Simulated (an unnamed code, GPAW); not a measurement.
# A 10-layer slab of Ag(110): converging a work function

Aim: the settings at which the work function of a 10-layer slab of Ag(110) stops moving.

Main program and level: GPAW 26.7.0 and the unnamed code; unnamed-code plane waves; slab in vacuum with a dipole correction, relaxation; PAW set soft_1, in the first sound run; inputs show where later runs differ.

**1. The structure**

The cell holds 10 atoms: 10 Ag. Cell: a = 4.090 Å, b = 2.892 Å, c = 27.014 Å, α = 90.0°, β = 90.0°, γ = 90.0°. Vacuum lies along c.

**2. Relaxation**

Forces are removed first; all later runs use this geometry. The lowest 5 atoms are held at bulk positions and keep their forces.

input.yaml reads:

```yaml
crystal:
  lattice:
    - [4.09, 0.0, 0.0]
    - [0.0, 2.8920667351, 0.0]
    - [0.0, 0.0, 27.0143003077]
  atoms:
    - { symbol: Ag, position: [0.5, 0.5, 0.2591220176] }
    - { symbol: Ag, position: [0.0, 0.0, 0.3126504581] }
    - { symbol: Ag, position: [0.5, 0.5, 0.3661788987] }
    - { symbol: Ag, position: [0.0, 0.0, 0.4197073392] }
    - { symbol: Ag, position: [0.5, 0.5, 0.4732357797] }
    - { symbol: Ag, position: [0.0, 0.0, 0.5267642203] }
    - { symbol: Ag, position: [0.5, 0.5, 0.5802926608] }
    - { symbol: Ag, position: [0.0, 0.0, 0.6338211013] }
    - { symbol: Ag, position: [0.5, 0.5, 0.6873495419] }
    - { symbol: Ag, position: [0.0, 0.0, 0.7408779824] }
kpoints:
  mp_grid: { grid: [8, 11, 1] }
hamiltonian:
  xc: pbe
  pseudopotentials: { kind: paw, paw: { folder: soft_1 } }
scf:
  occupations: { method: fermi_dirac, width: 0.1 }
efield:
  axis: 3
  dipole_correction: true
  ramp_width: 0.05
relax:
  f_tol: 0.02
  max_steps: 60
  constraints: [{ sites: [0, 1, 2, 3, 4] }]
output:
  write_potential: true
  write_density: true
  volumetric_format: npy
```

Command:

```sh
$ dft run input.yaml --threads 4 --pin off --max-ram 8192MiB --backend cpu --events-out ev --progress --plain --runs-dir out
```

Numbers of over 12 decimals in the logs are rounded to 6 here.

Output:

```text
Engine: dft, aarch64-unknown-linux-gnu
Pseudopotentials: kind: paw
Pseudopotential: Ag, paw, valence charge 19, recommended cutoff 420 eV (normal), soft_1/Ag.paw
Functional definition: PBE
  parameter kappa = 0.804
  parameter beta = 0.066725
  exchange = pbe_x(kappa = kappa, mu = beta*pi^2/3)
  correlation = pbe_c(beta = beta)
Crystal: 10 atoms, lattice volume = 319.540 Å³
Basis set: ecut = 420 eV, 6235 PW (Γ), exchange–correlation on 60×40×384 points (8 copies of the dense FFT grid, shifted against one another)
Bands: 114, of which v1, the nominal top of the filled ones, is band 95 counted from 1 (94 counted from 0)
Symmetry: 4 space group operations
k-points: 30 of 88
Non-local potential: Ag, projectors of the file, l = 0: 3, l = 1: 2, l = 2: 2, l = 3: 1
PAW form: soft (Blöchl's): semilocal exchange-correlation on the pseudo side does not see the compensation charge
PAW one-centre angular grid: Ag, 590 points (default); XC on 64 Gauss nodes
Initial density: superposition of atomic densities (neutral atoms: chi_scale 0, normalization atom)
Initial wavefunctions: pseudopotential atomic-orbital guess
Functional: x = pbe(κ = 0.804, μ = 0.219515), c = pbe(β = 0.066725)
SCF iter   1: F=—  HF=-75906.998391 eV  |F-HF|=—  |Δ(HF+E_count)|=         —  Δρ=4.78e-2  dr2=8.30e0  ethr=3.10e-3  p=0.000 e·Å  D=1.65e-13 V/Å  ΔV_dip=-0.00 eV  dr2_dipole=3.60e-8  V_vac-E_F(+/−)=4.57/4.57 eV  ⟨swp⟩=6.0  Hψ=12728  notcnv=0  defer=76
efield: sawtooth ramp at fractional position 0.9750 (placed from the atoms, in the widest stretch of the axis that holds none; the zero of the levels goes with the place), width 0.0500; the density the first Hamiltonian is built on has a dipole p = 0.000 e·Å; the dipole correction subtracts the counter field D = 1.65e-13 V/Å, which shifts the + side's vacuum level by -0.00 eV against the − side's; the planar-averaged density in the ramp window peaks in size at 2.3e-6 e/Å³
preconditioner: auto → LDOS  [metal: Δε(μ)=0.030 eV  Ē_g=9.157 eV  σ=0.100 eV  W_gap=0.07  n_scr=76 (ndim 8)  ℏωp=21.8 eV  f_vac=0.433  D(μ)=2.90/eV (n_scr^D=10)  β→1.0]
SCF iter   2: F=—  HF=-75908.776646 eV  |F-HF|=—  |Δ(HF+E_count)|=    1.78e0  Δρ=6.94e-2  dr2=1.27e1  ethr=3.10e-3  p=-0.000 e·Å  D=-2.02e-4 V/Å  ΔV_dip=0.01 eV  dr2_dipole=3.02e-5  V_vac-E_F(+/−)=4.19/4.18 eV  ⟨swp⟩=2.8  Hψ=7800  notcnv=0  defer=253
SCF iter   3: F=—  HF=-75904.882138 eV  |F-HF|=—  |Δ(HF+E_count)|=    3.89e0  Δρ=1.18e-2  dr2=3.06e-1  ethr=3.10e-3  p=-0.000 e·Å  D=-4.20e-5 V/Å  ΔV_dip=0.00 eV  dr2_dipole=3.11e-7  V_vac-E_F(+/−)=4.32/4.32 eV  ⟨swp⟩=2.4  Hψ=6508  notcnv=0  defer=273
SCF iter   4: F=—  HF=-75904.804376 eV  |F-HF|=—  |Δ(HF+E_count)|=   7.78e-2  Δρ=1.05e-3  dr2=3.64e-3  ethr=1.61e-4  p=0.000 e·Å  D=7.85e-5 V/Å  ΔV_dip=-0.00 eV  dr2_dipole=1.30e-6  V_vac-E_F(+/−)=4.23/4.23 eV  ⟨swp⟩=2.0  Hψ=6677  notcnv=0  defer=273
SCF iter   5: F=—  HF=-75904.804588 eV  |F-HF|=—  |Δ(HF+E_count)|=   2.12e-4  Δρ=6.57e-4  dr2=1.23e-3  ethr=1.91e-6  p=-0.000 e·Å  D=-2.46e-6 V/Å  ΔV_dip=0.00 eV  dr2_dipole=1.07e-6  V_vac-E_F(+/−)=4.21/4.21 eV  ⟨swp⟩=3.0  Hψ=7093  notcnv=0  defer=273
SCF iter   6: F=—  HF=-75904.804415 eV  |F-HF|=—  |Δ(HF+E_count)|=   1.73e-4  Δρ=1.32e-4  dr2=6.12e-5  ethr=6.49e-7  p=0.000 e·Å  D=1.82e-5 V/Å  ΔV_dip=-0.00 eV  dr2_dipole=9.84e-8  V_vac-E_F(+/−)=4.20/4.20 eV  ⟨swp⟩=2.0  Hψ=4956  notcnv=0  defer=273
SCF iter   7: F=—  HF=-75904.804434 eV  |F-HF|=—  |Δ(HF+E_count)|=   1.90e-5  Δρ=5.16e-5  dr2=1.65e-5  ethr=5.26e-9  p=0.000 e·Å  D=2.24e-6 V/Å  ΔV_dip=-0.00 eV  dr2_dipole=1.10e-8  V_vac-E_F(+/−)=4.19/4.19 eV  ⟨swp⟩=12.2  Hψ=31446  notcnv=0
SCF iter   8: F=-75904.804434 eV  HF=-75904.804434 eV  |F-HF|=2.34e-7  |Δ(HF+E_count)|=   5.70e-7  Δρ=1.50e-5  dr2=7.51e-7  ethr=5.26e-9  p=0.000 e·Å  D=2.18e-6 V/Å  ΔV_dip=-0.00 eV  dr2_dipole=3.34e-12  V_vac-E_F(+/−)=4.19/4.19 eV  ⟨swp⟩=11.2  Hψ=28414  notcnv=0
SCF 1 converged in 8 iterations: F = -75904.804434 eV  dr2 = 7.51e-7
  Residual-converged pass: ⟨swp⟩=1.0  Hψ=3540  notcnv=0  max |occ|·‖R‖ = 7.1e-9 eV (tolerance 1.0e-8 eV)  dr2=7.51e-7  dr2_onsite=3.52e-8  max |Δocc| = 3.1e-11
  greatest PAW one-centre occupation: 1.001 electrons in one spin orbital (limit 2), on the Ag atom at site 4 (counted from 0), in its partial waves of l = 0
relax step   1: F+E_penalty+E_count = -75904.80443408 eV  Δ(F+E_penalty+E_count) = +0.000e0 eV  max|allowed force component| = 3.593e-1 eV/Å  Δτ_max = 0.0000 Å  (8 SCF iters, dr2 threshold 1.00e-5 eV, accepted)
Initial density: handed on by an earlier stage of this run
Initial wavefunctions: those handed on with the density
iter 1 solved again at ethr=3.31e-5 eV; its pass at ethr=3.10e-3 eV (dr2=6.29e-2 eV) is discarded
SCF iter   1: F=—  HF=-75904.857485 eV  |F-HF|=—  |Δ(HF+E_count)|=         —  Δρ=4.04e-3  dr2=5.55e-2  ethr=3.31e-5  p=0.000 e·Å  D=2.15e-6 V/Å  ΔV_dip=-0.00 eV  dr2_dipole=1.50e-3  V_vac-E_F(+/−)=4.21/4.21 eV  ⟨swp⟩=2.0  Hψ=13040  notcnv=0  defer=257
efield: sawtooth ramp at fractional position 0.9750 (handed on by an earlier solve), width 0.0500; the density the first Hamiltonian is built on has a dipole p = 0.000 e·Å; the dipole correction subtracts the counter field D = 2.15e-6 V/Å, which shifts the + side's vacuum level by -0.00 eV against the − side's; the planar-averaged density in the ramp window peaks in size at 2.4e-6 e/Å³
preconditioner: auto → LDOS  [metal: Δε(μ)=0.021 eV  Ē_g=9.450 eV  σ=0.100 eV  W_gap=0.05  n_scr=76 (ndim 8)  ℏωp=21.8 eV  f_vac=0.427  D(μ)=2.64/eV (n_scr^D=10)  β→1.0]
SCF iter   2: F=—  HF=-75904.852401 eV  |F-HF|=—  |Δ(HF+E_count)|=   5.08e-3  Δρ=3.19e-3  dr2=6.50e-2  ethr=2.92e-5  p=0.001 e·Å  D=6.74e-4 V/Å  ΔV_dip=-0.02 eV  dr2_dipole=1.30e-2  V_vac-E_F(+/−)=4.18/4.20 eV  ⟨swp⟩=2.0  Hψ=5872  notcnv=0  defer=257
SCF iter   3: F=—  HF=-75904.839093 eV  |F-HF|=—  |Δ(HF+E_count)|=   1.33e-2  Δρ=4.58e-4  dr2=2.27e-3  ethr=2.92e-5  p=-0.001 e·Å  D=-5.70e-4 V/Å  ΔV_dip=0.02 eV  dr2_dipole=1.12e-3  V_vac-E_F(+/−)=4.21/4.20 eV  ⟨swp⟩=2.1  Hψ=5264  notcnv=0  defer=257
SCF iter   4: F=—  HF=-75904.839674 eV  |F-HF|=—  |Δ(HF+E_count)|=   5.81e-4  Δρ=7.01e-4  dr2=1.41e-3  ethr=1.20e-6  p=-0.001 e·Å  D=-6.44e-4 V/Å  ΔV_dip=0.02 eV  dr2_dipole=2.60e-6  V_vac-E_F(+/−)=4.21/4.19 eV  ⟨swp⟩=2.1  Hψ=5975  notcnv=0  defer=263
SCF iter   5: F=—  HF=-75904.839283 eV  |F-HF|=—  |Δ(HF+E_count)|=   3.91e-4  Δρ=4.86e-5  dr2=8.18e-6  ethr=7.44e-7  p=-0.002 e·Å  D=-8.71e-4 V/Å  ΔV_dip=0.02 eV  dr2_dipole=2.20e-6  V_vac-E_F(+/−)=4.22/4.19 eV  ⟨swp⟩=2.0  Hψ=5779  notcnv=0  defer=263
SCF iter   6: F=-75904.839284 eV  HF=-75904.839284 eV  |F-HF|=2.01e-7  |Δ(HF+E_count)|=   1.06e-6  Δρ=1.38e-5  dr2=6.76e-7  ethr=4.25e-9  p=-0.002 e·Å  D=-8.52e-4 V/Å  ΔV_dip=0.02 eV  dr2_dipole=1.19e-7  V_vac-E_F(+/−)=4.21/4.19 eV  ⟨swp⟩=11.7  Hψ=26419  notcnv=0
SCF 2 converged in 6 iterations: F = -75904.839284 eV  dr2 = 6.76e-7
  Residual-converged pass: ⟨swp⟩=1.0  Hψ=3540  notcnv=0  max |occ|·‖R‖ = 7.1e-9 eV (tolerance 1.0e-8 eV)  dr2=6.76e-7  dr2_onsite=3.18e-8  max |Δocc| = 2.6e-11
  greatest PAW one-centre occupation: 1.001 electrons in one spin orbital (limit 2), on the Ag atom at site 3 (counted from 0), in its partial waves of l = 0
relax step   2: F+E_penalty+E_count = -75904.83928436 eV  Δ(F+E_penalty+E_count) = -3.485e-2 eV  max|allowed force component| = 4.543e-2 eV/Å  Δτ_max = 0.1913 Å  (6 SCF iters, dr2 threshold 8.07e-6 eV, accepted)
SCF iter   1: F=—  HF=-75904.842315 eV  |F-HF|=—  |Δ(HF+E_count)|=         —  Δρ=1.14e-3  dr2=4.58e-3  ethr=2.19e-5  p=-0.002 e·Å  D=-8.51e-4 V/Å  ΔV_dip=0.02 eV  dr2_dipole=1.30e-4  V_vac-E_F(+/−)=4.22/4.20 eV  ⟨swp⟩=3.8  Hψ=7075  notcnv=0  defer=269
efield: sawtooth ramp at fractional position 0.9750 (handed on by an earlier solve), width 0.0500; the density the first Hamiltonian is built on has a dipole p = -0.002 e·Å; the dipole correction subtracts the counter field D = -8.51e-4 V/Å, which shifts the + side's vacuum level by +0.02 eV against the − side's; the planar-averaged density in the ramp window peaks in size at 3.2e-6 e/Å³
preconditioner: auto → LDOS  [metal: Δε(μ)=0.018 eV  Ē_g=9.444 eV  σ=0.100 eV  W_gap=0.05  n_scr=76 (ndim 8)  ℏωp=21.8 eV  f_vac=0.426  D(μ)=2.66/eV (n_scr^D=10)  β→1.0]
SCF iter   2: F=—  HF=-75904.841915 eV  |F-HF|=—  |Δ(HF+E_count)|=   3.99e-4  Δρ=9.84e-4  dr2=6.16e-3  ethr=2.41e-6  p=-0.000 e·Å  D=-2.56e-4 V/Å  ΔV_dip=0.01 eV  dr2_dipole=2.26e-3  V_vac-E_F(+/−)=4.20/4.20 eV  ⟨swp⟩=2.6  Hψ=6544  notcnv=0  defer=269
SCF iter   3: F=—  HF=-75904.840751 eV  |F-HF|=—  |Δ(HF+E_count)|=   1.16e-3  Δρ=1.63e-4  dr2=4.32e-4  ethr=2.41e-6  p=-0.001 e·Å  D=-7.72e-4 V/Å  ΔV_dip=0.02 eV  dr2_dipole=3.12e-4  V_vac-E_F(+/−)=4.22/4.19 eV  ⟨swp⟩=2.0  Hψ=4980  notcnv=0  defer=269
SCF iter   4: F=—  HF=-75904.840748 eV  |F-HF|=—  |Δ(HF+E_count)|=   2.38e-6  Δρ=2.00e-4  dr2=1.35e-4  ethr=2.28e-7  p=-0.001 e·Å  D=-7.67e-4 V/Å  ΔV_dip=0.02 eV  dr2_dipole=2.58e-5  V_vac-E_F(+/−)=4.21/4.19 eV  ⟨swp⟩=2.0  Hψ=5739  notcnv=0  defer=269
SCF iter   5: F=—  HF=-75904.840713 eV  |F-HF|=—  |Δ(HF+E_count)|=   3.48e-5  Δρ=2.93e-5  dr2=2.42e-6  ethr=7.11e-8  p=-0.002 e·Å  D=-9.02e-4 V/Å  ΔV_dip=0.02 eV  dr2_dipole=1.05e-7  V_vac-E_F(+/−)=4.22/4.19 eV  ⟨swp⟩=2.0  Hψ=5777  notcnv=0  defer=269
SCF iter   6: F=—  HF=-75904.840973 eV  |F-HF|=—  |Δ(HF+E_count)|=   2.60e-4  Δρ=3.99e-6  dr2=6.95e-8  ethr=5.26e-11  p=-0.002 e·Å  D=-8.90e-4 V/Å  ΔV_dip=0.02 eV  dr2_dipole=5.08e-9  V_vac-E_F(+/−)=4.22/4.19 eV  ⟨swp⟩=8.5  Hψ=26794  notcnv=0
SCF iter   7: F=-75904.840973 eV  HF=-75904.840973 eV  |F-HF|=6.26e-10  |Δ(HF+E_count)|=   1.00e-7  Δρ=1.84e-6  dr2=1.62e-8  ethr=3.66e-11  p=-0.002 e·Å  D=-8.86e-4 V/Å  ΔV_dip=0.02 eV  dr2_dipole=1.59e-9  V_vac-E_F(+/−)=4.22/4.19 eV  ⟨swp⟩=7.1  Hψ=21716  notcnv=0
SCF 3 converged in 7 iterations: F = -75904.840973 eV  dr2 = 1.62e-8
relax step   3: F+E_penalty+E_count = -75904.84097347 eV  Δ(F+E_penalty+E_count) = -1.689e-3 eV  max|allowed force component| = 1.313e-2 eV/Å  Δτ_max = 0.0388 Å  (7 SCF iters, accepted)
NSCF: frozen V_eff on 30 k-points
the band table was solved once a step of the walk had ended and its energy, with any forces and stress, was formed, with the checks that follow a solve (17301 applications of the Hamiltonian). They found nothing against the state; the energy, forces and stress were not computed again (output.eigenvalues in the input reference)
WARN: The output density's exchange-correlation potential varies sharply where the density is thin. Do not read a vacuum level from v_tot or v_xc, or from such a field of the output density. On a cell that repeats whose density bears no net charge and no dipole along the vacuum's axis use v_es (v_loc + v_h of the components); under efield.dipole_correction with no amplitude use v_es + v_field, which holds any externa [...]
SCF converged after 7 iterations
Free energy (F): -75904.840973 eV
Harris-Foulkes:  -75904.840973 eV  (|F-HF|=6.26e-10)
Internal energy: -75904.752151 eV  (E = F + TS)
E sigma→0 (E₀):  -75904.796562 eV
Entropy (-TS):   -0.088822 eV (-8.882 meV/atom)
Fermi energy:    7.257098 eV
Dipole field:    D = -0.000929 V/Å  (p = -0.001640 e·Å, saw-weighted, corrected)
Work function:   Φ+ = 4.2161 eV   Φ− = 4.1910 eV
Levels:          The Fermi level and band energies are counted from a zero that moves with the ramp; work functions are not
--- Per-component energies (eV) ---
  E_band       = -4237.431149
  E_kinetic    = 4676.728707
  E_local      = -281276.124094  (includes V_loc(G=0)·N_el)
  E_nonlocal   = 318.415128
  E_hartree    = 139529.426924
  E_xc         = -1587.767157
  E_vxc        = -2009.198757  (∫ρ·V_xc dr)
  E_paw        = -39556.658467  (= ΣΔE_a)
  E_vpaw       = -5006.119465  (= ΣTr[D̂ρ^β])
  E_aug_tail   = 0.003805  (compensation charges beyond the density's cutoff)
  E_efield     = 0.000001  (sawtooth field / dipole correction)
  E_vefield    = 0.011833  (∫n·V_field dr)
  E_ewald      = 101991.223001
  E_smearing   = -0.088822  (= −TS)
  E_closure    = 0.000000  (closes the sum)
  Σ components = -75904.840973   (vs F -75904.840973, Δ=0.00e0)
--- Forces (eV/Å), atoms counted from 1 ---
  atom   1  Ag     0.00000000     0.00000000     0.04993542
  atom   2  Ag     0.00000000     0.00000000    -0.35548380
  atom   3  Ag     0.00000000     0.00000000    -0.02235224
  atom   4  Ag     0.00000000     0.00000000     0.08229900
  atom   5  Ag     0.00000000     0.00000000     0.24374345
  atom   6  Ag     0.00000000     0.00000000    -0.00422391
  atom   7  Ag     0.00000000     0.00000000    -0.00505575
  atom   8  Ag     0.00000000     0.00000000     0.00152871
  atom   9  Ag     0.00000000     0.00000000    -0.00348440
  atom  10  Ag     0.00000000     0.00000000     0.01312725
  max |Σ_I F_I| component: 3.37e-5 eV/Å
--- Band table (eV; the first three rows and the last of 30) ---
  k-point 0: bands = [... 91 lower, 4.4341, 4.4501, 4.4959, 5.4106, 6.6772, 8.1267, 9.3144, 9.6820, ... 15 higher]
  k-point 1: bands = [... 91 lower, 4.4175, 4.4579, 4.4985, 5.5019, 6.8221, 8.2964, 9.7188, 9.8555, ... 15 higher]
  k-point 2: bands = [... 91 lower, 4.4542, 4.4956, 4.5465, 5.7900, 7.2366, 8.7682, 10.3344, 10.7585, ... 15 higher]
  k-point 29: bands = [... 91 lower, 7.1526, 8.0248, 8.0394, 9.1916, 9.1927, 10.3910, 10.4276, 11.1649, ... 15 higher]
--- Relaxed structure (3 steps of the walk, 3 accepted, 0 SCFs on fresh bases) ---
  F+E_penalty+E_count = -75904.84097347 eV   max|allowed force component| = 1.313e-2 eV/Å
  atoms:
    - { symbol: Ag, position: [0.500000, 0.500000, 0.259122] }
    - { symbol: Ag, position: [0.0, 0.0, 0.3126504581] }
    - { symbol: Ag, position: [0.500000, 0.500000, 0.366179] }
    - { symbol: Ag, position: [0.0, 0.0, 0.419707] }
    - { symbol: Ag, position: [0.500000, 0.500000, 0.473236] }
    - { symbol: Ag, position: [0.0, 0.0, 0.528848] }
    - { symbol: Ag, position: [0.500000, 0.500000, 0.584197] }
    - { symbol: Ag, position: [0.0, 0.0, 0.638741] }
    - { symbol: Ag, position: [0.500000, 0.500000, 0.695638] }
    - { symbol: Ag, position: [0.0, 0.0, 0.746503] }
```

It took 3.4 min on 4 threads of Arm Neoverse N1, shared host; peak memory 1.4 GiB.

The steps of the relaxation:

```tsv
step	energy less that of the first step (eV)	largest force component (eV/Å)
1	0.0000	0.3593
2	-0.0348	0.0454
3	-0.0365	0.0131
```

Forces are held to the 4 operations that the run works with; a distortion that breaks them can't arise in this run.

The atoms that moved most (Å):

```tsv
atom	dx	dy	dz	length
Ag9	0.000	0.000	0.224	0.224
Ag10	0.000	0.000	0.152	0.152
Ag8	0.000	0.000	0.133	0.133
Ag7	0.000	0.000	0.105	0.105
Ag6	0.000	0.000	0.056	0.056
```

Numbers from this step:

```
free energy             : -75904.8410 eV
smearing term TS        : 0.08882 eV
symmetry operations     : 4
upper work function     : 4.216 eV
lower work function     : 4.191 eV
dipole along the normal : -0.001640 e·Å
dipole field            : -9.29e-4 V/Å
vacuum level above      : 11.47 eV
vacuum level below      : 11.45 eV
```

Electrostatic potential energy of an electron (with the applied field's), less the Fermi level, planar mean against z:

```tsv
z (Å)	electrostatic potential energy of an electron (with the applied field's), less the Fermi level, planar mean (eV)
0	4.20
1	4.19
2	4.19
3	4.19
4	4.18
5	4.02
6	1.89
7	-4.91
8	-5.59
9	-5.80
10	-5.50
11	-5.67
12	-5.84
13	-5.39
14	-5.37
15	-5.24
16	-5.45
17	-5.46
18	-4.78
19	-5.65
20	-5.37
21	0.328
22	3.96
23	4.19
24	4.21
25	4.22
26	4.22
```

The valence density, planar mean oscillates, so the rows of the table below give means over windows of 1.41 Å about each position, cut where the curve ends. Its maxima inside the range that stand out by 2 % of the span (Å: e/Å³): 7.0: 1.66, 8.4: 1.69, 9.8: 1.68, 11.4: 1.67, 12.8: 1.68, 14.4: 1.65, 15.8: 1.68, 17.3: 1.66, 18.9: 1.67, 20.1: 1.66. Its minima: 7.7: 0.570, 9.1: 0.570, 10.6: 0.587, 12.1: 0.575, 13.5: 0.509, 15.1: 0.515, 16.5: 0.551, 18.0: 0.472, 19.4: 0.677.

Table of valence density, planar mean by z; means over each step:

z (Å), valence density, planar mean (e/Å³) and a bar:
```
     2.11       0.00 
     3.52       0.00 
     4.93       0.01 
     6.34       0.62 ################
     7.75       1.09 #############################
     9.16       1.10 #############################
    10.57       1.10 #############################
    11.98       1.10 #############################
    13.39       1.04 ###########################
    14.80       1.06 ############################
    16.21       1.08 ############################
    17.62       1.05 ###########################
    19.03       1.15 ##############################
    20.44       0.97 #########################
    21.85       0.02 #
    23.26       0.00 
    24.67       0.00
```

The relaxation lowered the energy of the cell by 0.0365 eV.

(Part 1 of 3 ends here.)

[Logs are printed without paths, hosts, clocks, repeated set-up lines and the standing remarks that a program may print on its own settings, such as how far it seeks lower states.]

[Hosts, paths, dates, database ids (printed as entryN), source tags and the programs' standing remarks are cut or masked in the printed files.]
